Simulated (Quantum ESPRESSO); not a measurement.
# C (Diamond): zone-centre phonons, part 3 of 4

Aim: the zone-centre modes of C (Diamond).

Quantum ESPRESSO 7.5; DFT PBE, scalar-relativistic, plane waves, PseudoDojo norm-conserving pseudopotentials.

So far. Step 5 (Linear response at Γ): The acoustic modes at Γ come out as far as 0.9 cm⁻¹ from zero, where they should vanish, a small numerical error; the Born charges miss their sum rule by 4.0e-4 e, which is good. Step 6 (Zone-centre analysis): The rule moves no optical mode by more than 0.1 cm⁻¹.

### 9. Zone-centre response, volume × 0.94

It starts from a fresh copy of the ground state of step 8.

File ph.in:

```
phonons
&INPUTPH
  prefix = 'x'
  outdir = './tmp'
  fildyn = 's.dyn'
  tr2_ph = 1.0d-18
  epsil  = .true.
/
0.000000000000 0.000000000000 0.000000000000
```

Command:

```sh
$ OMP_NUM_THREADS=1 mpirun -n 4 ph.x -nk 4 -in ph.in > ph.out
```

Output:

```text
[banners, grids, parts of the stress and lines that vanish by symmetry left out]
[banner, memory and clock lines left out]
Program PHONON v.7.5

     ./tmp/x.save/

     IMPORTANT: XC functional enforced from input :
     Exchange-correlation= PBE
                           (   1   4   3   4   0   0   0)
     Any further DFT definition will be discarded
     Please, verify this is what you really want

     G-vector sticks info

     Reading collected, re-writing distributed wavefunctions in ./tmp/

     Number and degeneracy of irreps per q-point
       N         xq(1)         xq(2)         xq(3)   N irreps
       1   0.000000000   0.000000000   0.000000000       2
        3   3

     Calculation of q =    0.0000000   0.0000000   0.0000000

     phonons

     bravais-lattice index     =            2
     lattice parameter (alat)  =       6.6129  a.u.
     unit-cell volume          =      72.2955 (a.u.)^3
     number of atoms/cell      =            2
     number of atomic types    =            1
     kinetic-energy cut-off    =      90.0000  Ry
     charge density cut-off    =     360.0000  Ry
     convergence threshold     =      1.0E-18
     beta                      =       0.7000
     number of iterations used =            4
     Exchange-correlation= PBE
                           (   1   4   3   4   0   0   0)

     celldm(1)=    6.61288  celldm(2)=    0.00000  celldm(3)=    0.00000
     celldm(4)=    0.00000  celldm(5)=    0.00000  celldm(6)=    0.00000

     crystal axes: (cart. coord. in units of alat)
               a(1) = ( -0.5000  0.0000  0.5000 )
               a(2) = (  0.0000  0.5000  0.5000 )
               a(3) = ( -0.5000  0.5000  0.0000 )

     reciprocal axes: (cart. coord. in units 2 pi/alat)
               b(1) = ( -1.0000 -1.0000  1.0000 )
               b(2) = (  1.0000  1.0000  1.0000 )
               b(3) = ( -1.0000  1.0000 -1.0000 )

     Atoms inside the unit cell:

     Cartesian axes

     site n.  atom      mass           positions (alat units)
        1  C      12.0110   tau(    1) = (   -0.50000    0.50000    0.50000  )
        2  C      12.0110   tau(    2) = (   -0.25000    0.25000    0.25000  )

     Computing dynamical matrix for
                    q = (   0.0000000   0.0000000   0.0000000 )

     49 Sym.Ops. (with q -> -q+G )

     G cutoff =  398.7711  (   8363 G-vectors)     FFT grid: ( 32, 32, 32)
     number of k points=    72
                       cart. coord. in units 2pi/alat
        k(    1) = (   0.0000000   0.0000000   0.0000000), wk =   0.0011574
        k(    2) = (  -0.0833333   0.0833333  -0.0833333), wk =   0.0092593
        k(    3) = (  -0.1666667   0.1666667  -0.1666667), wk =   0.0092593
        [... further k-points left out ...]

     PseudoPot. # 1 for C  read from file:
     ./pseudo/C.upf
     Pseudo is Norm-conserving + core correction, Zval =  4.0
     Using radial grid of 1248 points,  4 beta functions with:
                l(1) =   0
                l(2) =   0
                l(3) =   1
                l(4) =   1

     Mode symmetry, O_h (m-3m)  point group:

     Electric field:
     Dielectric constant
     Born effective charges as d Force / d E

     Atomic displacements:
     There are    2 irreducible representations

     Representation     1      3 modes -  To be done

     Representation     2      3 modes -  To be done

     Alpha used in Ewald sum =   2.8000

     Electric Fields Calculation

      iter #   1   av.it.:   5.7
      thresh= 1.000E-02 alpha_mix =  0.700 |ddv_scf|^2 =  1.028E-08

      iter #   2   av.it.:  10.5
      thresh= 1.014E-05 alpha_mix =  0.700 |ddv_scf|^2 =  2.651E-10

      iter #   3   av.it.:  10.2
      thresh= 1.628E-06 alpha_mix =  0.700 |ddv_scf|^2 =  2.074E-11

      iter #   4   av.it.:  10.4
      thresh= 4.555E-07 alpha_mix =  0.700 |ddv_scf|^2 =  1.055E-13

      iter #   5   av.it.:  10.7
      thresh= 3.248E-08 alpha_mix =  0.700 |ddv_scf|^2 =  4.544E-17

      iter #   6   av.it.:   9.7
      thresh= 6.741E-10 alpha_mix =  0.700 |ddv_scf|^2 =  2.967E-18

      iter #   7   av.it.:  10.0
      thresh= 1.723E-10 alpha_mix =  0.700 |ddv_scf|^2 =  1.924E-21

     End of electric fields calculation

          Dielectric constant in cartesian axis

          (       5.685168681       0.000000000       0.000000000 )
          (       0.000000000       5.685168681      -0.000000000 )
          (       0.000000000      -0.000000000       5.685168681 )

          Effective charges (d Force / dE) in cartesian axis without acoustic sum rule applied (asr)

           atom    1  C     Mean Z*:       -0.00019
      Ex  (       -0.00019       -0.00000        0.00000 )
      Ey  (        0.00000       -0.00019        0.00000 )
      Ez  (        0.00000        0.00000       -0.00019 )
           atom    2  C     Mean Z*:       -0.00019
      Ex  (       -0.00019        0.00000        0.00000 )
      Ey  (       -0.00000       -0.00019        0.00000 )
      Ez  (        0.00000       -0.00000       -0.00019 )

          Effective charges Sum: Mean:       -0.00039
             -0.00039       -0.00000        0.00000
             -0.00000       -0.00039       -0.00000
              0.00000        0.00000       -0.00039

          Effective charges (d Force / dE) in cartesian axis with asr applied:
           atom    1  C     Mean Z*:       -0.00000
      E*x (        0.00000       -0.00000       -0.00000 )
      E*y (        0.00000       -0.00000        0.00000 )
      E*z (        0.00000        0.00000       -0.00000 )
           atom    2  C     Mean Z*:        0.00000
      E*x (       -0.00000        0.00000        0.00000 )
      E*y (       -0.00000        0.00000       -0.00000 )
      E*z (        0.00000       -0.00000        0.00000 )

     Representation #   1 modes #   1   2   3

     Self-consistent Calculation

      iter #   1   av.it.:   6.9
      thresh= 1.000E-02 alpha_mix =  0.700 |ddv_scf|^2 =  1.889E-07

      iter #   2   av.it.:  10.7
      thresh= 4.346E-05 alpha_mix =  0.700 |ddv_scf|^2 =  2.090E-09

      iter #   3   av.it.:  10.5
      thresh= 4.571E-06 alpha_mix =  0.700 |ddv_scf|^2 =  7.867E-11

      iter #   4   av.it.:  10.9
      thresh= 8.870E-07 alpha_mix =  0.700 |ddv_scf|^2 =  1.860E-13

      iter #   5   av.it.:  10.7
      thresh= 4.312E-08 alpha_mix =  0.700 |ddv_scf|^2 =  5.986E-16

      iter #   6   av.it.:  10.0
      thresh= 2.447E-09 alpha_mix =  0.700 |ddv_scf|^2 =  1.613E-17

      iter #   7   av.it.:  10.6
      thresh= 4.016E-10 alpha_mix =  0.700 |ddv_scf|^2 =  5.396E-20

     End of self-consistent calculation

     Convergence has been achieved

     Representation #   2 modes #   4   5   6

     Self-consistent Calculation

      iter #   1   av.it.:   7.2
      thresh= 1.000E-02 alpha_mix =  0.700 |ddv_scf|^2 =  1.146E-07

      iter #   2   av.it.:  10.9
      thresh= 3.385E-05 alpha_mix =  0.700 |ddv_scf|^2 =  1.628E-09

      iter #   3   av.it.:  11.0
      thresh= 4.035E-06 alpha_mix =  0.700 |ddv_scf|^2 =  8.592E-11

      iter #   4   av.it.:  11.2
      thresh= 9.269E-07 alpha_mix =  0.700 |ddv_scf|^2 =  2.374E-13

      iter #   5   av.it.:  10.7
      thresh= 4.872E-08 alpha_mix =  0.700 |ddv_scf|^2 =  1.648E-16

      iter #   6   av.it.:   9.6
      thresh= 1.284E-09 alpha_mix =  0.700 |ddv_scf|^2 =  1.136E-17

      iter #   7   av.it.:  10.4
      thresh= 3.370E-10 alpha_mix =  0.700 |ddv_scf|^2 =  1.238E-20

     End of self-consistent calculation

     Convergence has been achieved

     Number of q in the star =    1
     List of q in the star:
          1   0.000000000   0.000000000   0.000000000

          Dielectric constant in cartesian axis

          (       5.685168681       0.000000000       0.000000000 )
          (       0.000000000       5.685168681      -0.000000000 )
          (       0.000000000      -0.000000000       5.685168681 )

          Effective charges (d Force / dE) in cartesian axis without acoustic sum rule applied (asr)

           atom    1  C     Mean Z*:       -0.00019
      Ex  (       -0.00019       -0.00000        0.00000 )
      Ey  (        0.00000       -0.00019        0.00000 )
      Ez  (        0.00000        0.00000       -0.00019 )
           atom    2  C     Mean Z*:       -0.00019
      Ex  (       -0.00019        0.00000        0.00000 )
      Ey  (       -0.00000       -0.00019        0.00000 )
      Ez  (        0.00000       -0.00000       -0.00019 )

          Effective charges Sum: Mean:       -0.00039
             -0.00039       -0.00000        0.00000
             -0.00000       -0.00039       -0.00000
              0.00000        0.00000       -0.00039

          Effective charges (d Force / dE) in cartesian axis with asr applied:
           atom    1  C     Mean Z*:       -0.00000
      E*x (        0.00000       -0.00000       -0.00000 )
      E*y (        0.00000       -0.00000        0.00000 )
      E*z (        0.00000        0.00000       -0.00000 )
           atom    2  C     Mean Z*:        0.00000
      E*x (       -0.00000        0.00000        0.00000 )
      E*y (       -0.00000        0.00000       -0.00000 )
      E*z (        0.00000       -0.00000        0.00000 )

     Diagonalizing the dynamical matrix

     q = (    0.000000000   0.000000000   0.000000000 )

 **************************************************************************
     freq (    1) =      -0.026020 [THz] =      -0.867933 [cm-1]
     freq (    2) =      -0.026020 [THz] =      -0.867933 [cm-1]
     freq (    3) =      -0.026020 [THz] =      -0.867933 [cm-1]
     freq (    4) =      41.126170 [THz] =    1371.821375 [cm-1]
     freq (    5) =      41.126170 [THz] =    1371.821375 [cm-1]
     freq (    6) =      41.126170 [THz] =    1371.821375 [cm-1]
 **************************************************************************

     Mode symmetry, O_h (m-3m)  point group:

     freq (   1-   3) =         -0.9  [cm-1]   --> T_1u G_15  G_4- I
     freq (   4-   6) =       1371.8  [cm-1]   --> T_2g G_25' G_5+ R
```

Elapsed: 19 s, on 4 MPI ranks of Arm Neoverse V2, shared host.

This step gave:

- miss of the charge sum rule: 3.80e-4 e
- largest acoustic frequency at the zone centre before the sum rule: -0.87 cm⁻¹
- highest optical zone-centre mode (no LO-TO term): 1372 cm⁻¹
- lowest optical zone-centre mode: 1372 cm⁻¹
- mean high-frequency dielectric constant: 5.685

Born charge (rows field, columns displacement), before the sum rule (e), principal values of the symmetric part by kind of site:

| atom | atoms with these values | low | middle | high | mean |
| --- | --- | --- | --- | --- | --- |
| C1 | 2 | -0.0002 | -0.0002 | -0.0002 | -0.0002 |

In full for C1:

```
-0.0002  0.0000  0.0000
 0.0000 -0.0002  0.0000
 0.0000  0.0000 -0.0002
```

High-frequency dielectric tensor:

```
5.69 0.00 0.00
0.00 5.69 0.00
0.00 0.00 5.69
```

The highest optical mode lies at 1371.8 cm⁻¹.

### 10. Self-consistent run for the response, volume × 0.97

File scf.in:

```
&CONTROL
  calculation = 'scf'
  prefix      = 'x'
  outdir      = './tmp'
  pseudo_dir  = './pseudo'
  tprnfor     = .true.
  tstress     = .true.
/
&SYSTEM
  ibrav       = 2
  celldm(1)   = 6.68249148
  nat         = 2
  ntyp        = 1
  ecutwfc     = 90.0
  occupations = 'fixed'
  nbnd        = 6
/
&ELECTRONS
  conv_thr         = 1.0d-12
  mixing_beta      = 0.7
  electron_maxstep = 100
/
ATOMIC_SPECIES
 C      12.0110  C.upf
ATOMIC_POSITIONS crystal
 C      0.500000000   0.500000000   0.500000000
 C      0.250000000   0.250000000   0.250000000
K_POINTS automatic
 12 12 12 0 0 0
```

Command:

```sh
$ OMP_NUM_THREADS=1 mpirun -n 4 pw.x -nk 4 -in scf.in > scf.out
```

Output:

```text
[banners, grids, parts of the stress and lines that vanish by symmetry left out]
[banner, memory and clock lines left out]
Program PWSCF v.7.5

[...]
kinetic-energy cutoff     =      90.0000  Ry
     charge density cutoff     =     360.0000  Ry
     scf convergence threshold =      1.0E-12
[...]
Exchange-correlation= PBE
                           (   1   4   3   4   0   0   0)
[...]
48 Sym. Ops., with inversion, found (24 have fractional translation)
[...]
number of k points=    72
[...]
c_bands:  1 eigenvalues not converged
[...]
End of self-consistent calculation
[...]
highest occupied, lowest unoccupied level (ev):    13.8298   18.0982
!    total energy              =     -24.07476885 Ry
[...]
convergence has been achieved in   9 iterations
[...]
atom    1 type  1   force =    -0.00000000   -0.00000000    0.00000000
     atom    2 type  1   force =    -0.00000000   -0.00000000   -0.00000000
     Total force =     0.000000     Total SCF correction =     0.000000
[...]
total   stress  (Ry/bohr**3)                   (kbar)     P=      139.35
[...]
XML data file, charge density, pseudopotentials, collected wavefunctions
```

Elapsed: 2 s, on 4 MPI ranks.

This step gave:

```yaml
volume_per_atom: 5.527 Å³
pressure: 13.93 GPa
gap_on_the_k_mesh: 4.268 eV
```

### 11. Zone-centre response, volume × 0.97

It starts from a fresh copy of the ground state of step 10.

ph.in is that of step 9.

Command:

```sh
$ OMP_NUM_THREADS=1 mpirun -n 4 ph.x -nk 4 -in ph.in > ph.out
```

Output:

```text
[banners, grids, parts of the stress and lines that vanish by symmetry left out]
[banner, memory and clock lines left out]
Program PHONON v.7.5

[...]
Exchange-correlation= PBE
                           (   1   4   3   4   0   0   0)
[...]
kinetic-energy cut-off    =      90.0000  Ry
     charge density cut-off    =     360.0000  Ry
     convergence threshold     =      1.0E-18
[...]
Exchange-correlation= PBE
                           (   1   4   3   4   0   0   0)
[...]
q = (   0.0000000   0.0000000   0.0000000 )
     49 Sym.Ops. (with q -> -q+G )
     G cutoff =  407.2111  (   8609 G-vectors)     FFT grid: ( 32, 32, 32)
     number of k points=    72
[...]
Mode symmetry, O_h (m-3m)  point group:
[...]
Dielectric constant
[...]
End of electric fields calculation
          Dielectric constant in cartesian axis
          (       5.729675538      -0.000000000      -0.000000000 )
[...]
Ey  (       -0.00000       -0.00019        0.00000 )
      Ez  (        0.00000        0.00000       -0.00019 )
           atom    2  C     Mean Z*:       -0.00019
      Ex  (       -0.00019        0.00000       -0.00000 )
      Ey  (       -0.00000       -0.00019        0.00000 )
      Ez  (       -0.00000        0.00000       -0.00019 )
          Effective charges Sum: Mean:       -0.00039
[...]
Effective charges (d Force / dE) in cartesian axis with asr applied:
           atom    1  C     Mean Z*:       -0.00000
[...]
atom    2  C     Mean Z*:        0.00000
[...]
q = (    0.000000000   0.000000000   0.000000000 )
[...]
freq (    1) =      -0.030315 [THz] =      -1.011215 [cm-1]
     freq (    2) =      -0.030315 [THz] =      -1.011215 [cm-1]
     freq (    3) =      -0.030315 [THz] =      -1.011215 [cm-1]
     freq (    4) =      39.865649 [THz] =    1329.774916 [cm-1]
     freq (    5) =      39.865649 [THz] =    1329.774916 [cm-1]
     freq (    6) =      39.865649 [THz] =    1329.774916 [cm-1]
[...]
Mode symmetry, O_h (m-3m)  point group:
     freq (   1-   3) =         -1.0  [cm-1]   --> T_1u G_15  G_4- I
     freq (   4-   6) =       1329.8  [cm-1]   --> T_2g G_25' G_5+ R
```

Wall time 20 s (4 MPI ranks).

This step gave:

- largest acoustic frequency at the zone centre before the sum rule: -1.01 cm⁻¹
- highest optical zone-centre mode (no LO-TO term): 1330 cm⁻¹
- lowest optical zone-centre mode: 1330 cm⁻¹
- mean high-frequency dielectric constant: 5.730

Born charge (rows field, columns displacement), before the sum rule (e), principal values of the symmetric part by kind of site:

| atom | atoms with these values | low | middle | high | mean |
| --- | --- | --- | --- | --- | --- |
| C1 | 2 | -0.0002 | -0.0002 | -0.0002 | -0.0002 |

In full for C1:

```
-0.0002  0.0000  0.0000
 0.0000 -0.0002  0.0000
 0.0000  0.0000 -0.0002
```

The highest optical mode lies at 1329.8 cm⁻¹, -42.0 from the run before.

### 12. Ground state, volume × 1.03

scf.in, as its differences from that of step 10:

```diff
@@ -10,3 +10,3 @@
   ibrav       = 2
-  celldm(1)   = 6.68249148
+  celldm(1)   = 6.81752769
   nat         = 2
```

Command:

```sh
$ OMP_NUM_THREADS=1 mpirun -n 4 pw.x -nk 4 -in scf.in > scf.out
```

Output:

```text
[banners, grids, parts of the stress and lines that vanish by symmetry left out]
[banner, memory and clock lines left out]
Program PWSCF v.7.5

[...]
kinetic-energy cutoff     =      90.0000  Ry
     charge density cutoff     =     360.0000  Ry
     scf convergence threshold =      1.0E-12
[...]
Exchange-correlation= PBE
                           (   1   4   3   4   0   0   0)
[...]
48 Sym. Ops., with inversion, found (24 have fractional translation)
[...]
number of k points=    72
[...]
c_bands:  1 eigenvalues not converged
     c_bands:  1 eigenvalues not converged
[...]
End of self-consistent calculation
[...]
highest occupied, lowest unoccupied level (ev):    12.7480   16.8735
!    total energy              =     -24.07487059 Ry
[...]
convergence has been achieved in   9 iterations
[...]
atom    1 type  1   force =     0.00000000    0.00000000    0.00000000
     atom    2 type  1   force =     0.00000000    0.00000000    0.00000000
     Total force =     0.000000     Total SCF correction =     0.000000
[...]
total   stress  (Ry/bohr**3)                   (kbar)     P=     -121.03
[...]
XML data file, charge density, pseudopotentials, collected wavefunctions
```

Wall time 2.1 s (4 MPI ranks).

Read from the output:

* volume per atom: 5.869 Å³
* pressure: -12.10 GPa
* gap on the k-mesh: 4.126 eV

### 13. Zone-centre response, volume × 1.03

It starts from a fresh copy of the ground state of step 12.

ph.in is that of step 11.

Command:

```sh
$ OMP_NUM_THREADS=1 mpirun -n 4 ph.x -nk 4 -in ph.in > ph.out
```

Output:

```text
[banners, grids, parts of the stress and lines that vanish by symmetry left out]
[banner, memory and clock lines left out]
Program PHONON v.7.5

[...]
Exchange-correlation= PBE
                           (   1   4   3   4   0   0   0)
[...]
kinetic-energy cut-off    =      90.0000  Ry
     charge density cut-off    =     360.0000  Ry
     convergence threshold     =      1.0E-18
[...]
Exchange-correlation= PBE
                           (   1   4   3   4   0   0   0)
[...]
q = (   0.0000000   0.0000000   0.0000000 )
     49 Sym.Ops. (with q -> -q+G )
     G cutoff =  423.8348  (   9185 G-vectors)     FFT grid: ( 32, 32, 32)
     number of k points=    72
[...]
Mode symmetry, O_h (m-3m)  point group:
[...]
Dielectric constant
[...]
End of electric fields calculation
          Dielectric constant in cartesian axis
          (       5.826089795      -0.000000000      -0.000000000 )
[...]
Ey  (        0.00000       -0.00020       -0.00000 )
      Ez  (        0.00000       -0.00000       -0.00020 )
           atom    2  C     Mean Z*:       -0.00020
      Ex  (       -0.00020       -0.00000        0.00000 )
      Ey  (       -0.00000       -0.00020       -0.00000 )
      Ez  (        0.00000       -0.00000       -0.00020 )
          Effective charges Sum: Mean:       -0.00040
[...]
Effective charges (d Force / dE) in cartesian axis with asr applied:
           atom    1  C     Mean Z*:        0.00000
[...]
atom    2  C     Mean Z*:        0.00000
[...]
q = (    0.000000000   0.000000000   0.000000000 )
[...]
freq (    1) =      -0.032733 [THz] =      -1.091846 [cm-1]
     freq (    2) =      -0.032733 [THz] =      -1.091846 [cm-1]
     freq (    3) =      -0.032733 [THz] =      -1.091846 [cm-1]
     freq (    4) =      37.552944 [THz] =    1252.631394 [cm-1]
     freq (    5) =      37.552944 [THz] =    1252.631394 [cm-1]
     freq (    6) =      37.552944 [THz] =    1252.631394 [cm-1]
[...]
Mode symmetry, O_h (m-3m)  point group:
     freq (   1-   3) =         -1.1  [cm-1]   --> T_1u G_15  G_4- I
     freq (   4-   6) =       1252.6  [cm-1]   --> T_2g G_25' G_5+ R
```

It took 21 s on 4 MPI ranks; 82 s of CPU time.

This step gave:

```
miss of the charge sum rule                                       : 4.00e-4 e
largest acoustic frequency at the zone centre before the sum rule : -1.09 cm⁻¹
highest optical zone-centre mode (no LO-TO term)                  : 1253 cm⁻¹
lowest optical zone-centre mode                                   : 1253 cm⁻¹
mean high-frequency dielectric constant                           : 5.826
```

Born charge (rows field, columns displacement), before the sum rule (e), principal values of the symmetric part by kind of site:

| atom | atoms with these values | low | middle | high | mean |
| --- | --- | --- | --- | --- | --- |
| C1 | 2 | -0.0002 | -0.0002 | -0.0002 | -0.0002 |

In full for C1:

```
-0.0002  0.0000  0.0000
 0.0000 -0.0002  0.0000
 0.0000  0.0000 -0.0002
```

The highest optical mode lies at 1252.6 cm⁻¹, -77.1 from the run before.

(Continued in part 4 of 4.)

[Host names and launcher messages were left out of these logs when they were recorded.]

[Logs are printed without paths, hosts, clocks, repeated set-up lines and the standing remarks that a program may print on its own settings, such as how far it seeks lower states.]

[Hosts, paths, dates, database ids (printed as entryN), source tags and the programs' standing remarks are cut or masked in the printed files.]
